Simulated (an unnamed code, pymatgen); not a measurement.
# What does RuS3 look like in a diffractometer?

```cif
data_sample
_cell_length_a 4.64154
_cell_length_b 4.64154
_cell_length_c 4.64154
_cell_angle_alpha 90.0000
_cell_angle_beta 90.0000
_cell_angle_gamma 90.0000
_space_group_name_H-M_alt 'Pm-3m'
_space_group_IT_number 221
loop_
_space_group_symop_operation_xyz
  'x,y,z'
  '-x,-y,-z'
  '-y,x,z'
  'y,-x,-z'
  '-x,-y,z'
  'x,y,-z'
  'y,-x,z'
  '-y,x,-z'
  'x,-y,-z'
  '-x,y,z'
  '-y,-x,-z'
  'y,x,z'
  '-x,y,-z'
  'x,-y,z'
  'y,x,-z'
  '-y,-x,z'
  'z,x,y'
  '-z,-x,-y'
  'z,-y,x'
  '-z,y,-x'
  'z,-x,-y'
  '-z,x,y'
  'z,y,-x'
  '-z,-y,x'
  '-z,x,-y'
  'z,-x,y'
  '-z,-y,-x'
  'z,y,x'
  '-z,-x,y'
  'z,x,-y'
  '-z,y,x'
  'z,-y,-x'
  'y,z,x'
  '-y,-z,-x'
  'x,z,-y'
  '-x,-z,y'
  '-y,z,-x'
  'y,-z,x'
  '-x,z,y'
  'x,-z,-y'
  '-y,-z,x'
  'y,z,-x'
  '-x,-z,-y'
  'x,z,y'
  'y,-z,-x'
  '-y,z,x'
  'x,-z,y'
  '-x,z,-y'
loop_
_atom_site_label
_atom_site_type_symbol
_atom_site_fract_x
_atom_site_fract_y
_atom_site_fract_z
_atom_site_occupancy
  Ru1 Ru 0.000000 0.000000 0.000000 1
  S1 S 0.500000 0.000000 0.000000 1
```

A made-up structure: cell and coordinates come from a PBE relaxation of a made-up starting structure.

Predict the lines for Cu Kβ1 X-rays, λ = 1.39222 Å, 0° to 120° (lines of intensity 0.1 or more), with no thermal factor.

```
 2θ (°)   d (Å)      I       hkl
 17.251  4.6415  100.0       100
 24.490  3.2821   20.8       110
 34.909  2.3208   33.9       200
 39.188  2.0758   44.2       210
 43.106  1.8949    9.5       211
 50.199  1.6410   22.1       220
 53.477  1.5472   21.2  221, 300
 56.622  1.4678    4.1       310
 62.601  1.3399    7.3       222
 65.468  1.2873    8.9       320
 68.271  1.2405    4.5       321
 73.725  1.1604    3.4       400
 76.393  1.1257   11.2  322, 410
 79.031  1.0940    2.1  411, 330
 84.243  1.0379    9.6       420
 86.828  1.0129    8.3       421
 89.407  0.9896    1.1       332
 94.567  0.9475    7.8       422
 97.158  0.9283    4.3  430, 500
 99.764  0.9103    2.8  431, 510
107.731  0.8619    9.9  432, 520
110.459  0.8474    1.8       521
116.072  0.8205    3.7       440
118.979  0.8080    7.0  522, 441
```

The strongest lines are 100 at 17.25°, 210 at 39.19° and 200 at 34.91°. Calculated with pymatgen: kinematic powder X-ray diffraction, neutral independent atoms without anomalous dispersion, Lorentz-polarisation factor of an unpolarised beam without monochromator.

Intensity goes as |F|² × multiplicity × Lorentz-polarisation factor, with F = Σ f exp(−B s²) × Σ exp 2πi(hx + ky + lz) over the elements, s = sin θ/λ (f in electrons):

| hkl | s (Å⁻¹) | Ru: f·T × phase sum | S: f·T × phase sum | abs F | m | LP | I |
| --- | --- | --- | --- | --- | --- | --- | --- |
| 100 | 0.108 | 40.33 × (1.00) | 13.93 × (1.00) | 54.3 | 6 | 86.0 | 100.0 |
| 421 | 0.494 | 22.79 × (1.00) | 7.10 × (1.00) | 29.9 | 48 | 2.9 | 8.3 |
| 200 | 0.215 | 34.16 × (1.00) | 10.72 × (3.00) | 66.3 | 6 | 19.5 | 33.9 |

For 100, |F| is 66 % of what all atoms in phase would give; for 421 it is 68 %.

What the underlying runs cost (RuS3), all on 4 threads of Arm Neoverse V2, shared host:

| program | run | level | atoms | k-mesh | cutoff | wall time |
| --- | --- | --- | --- | --- | --- | --- |
| pymatgen | X-ray powder pattern | – | – | – | – | 1.1 s |
| unnamed code | cell relaxation | PBE | 4 | 6×6×6 | 420 eV | 2.7 s |

[Logs are printed without paths, hosts, clocks, repeated set-up lines and the standing remarks that a program may print on its own settings, such as how far it seeks lower states.]

[A formula made up here can match a known compound.]
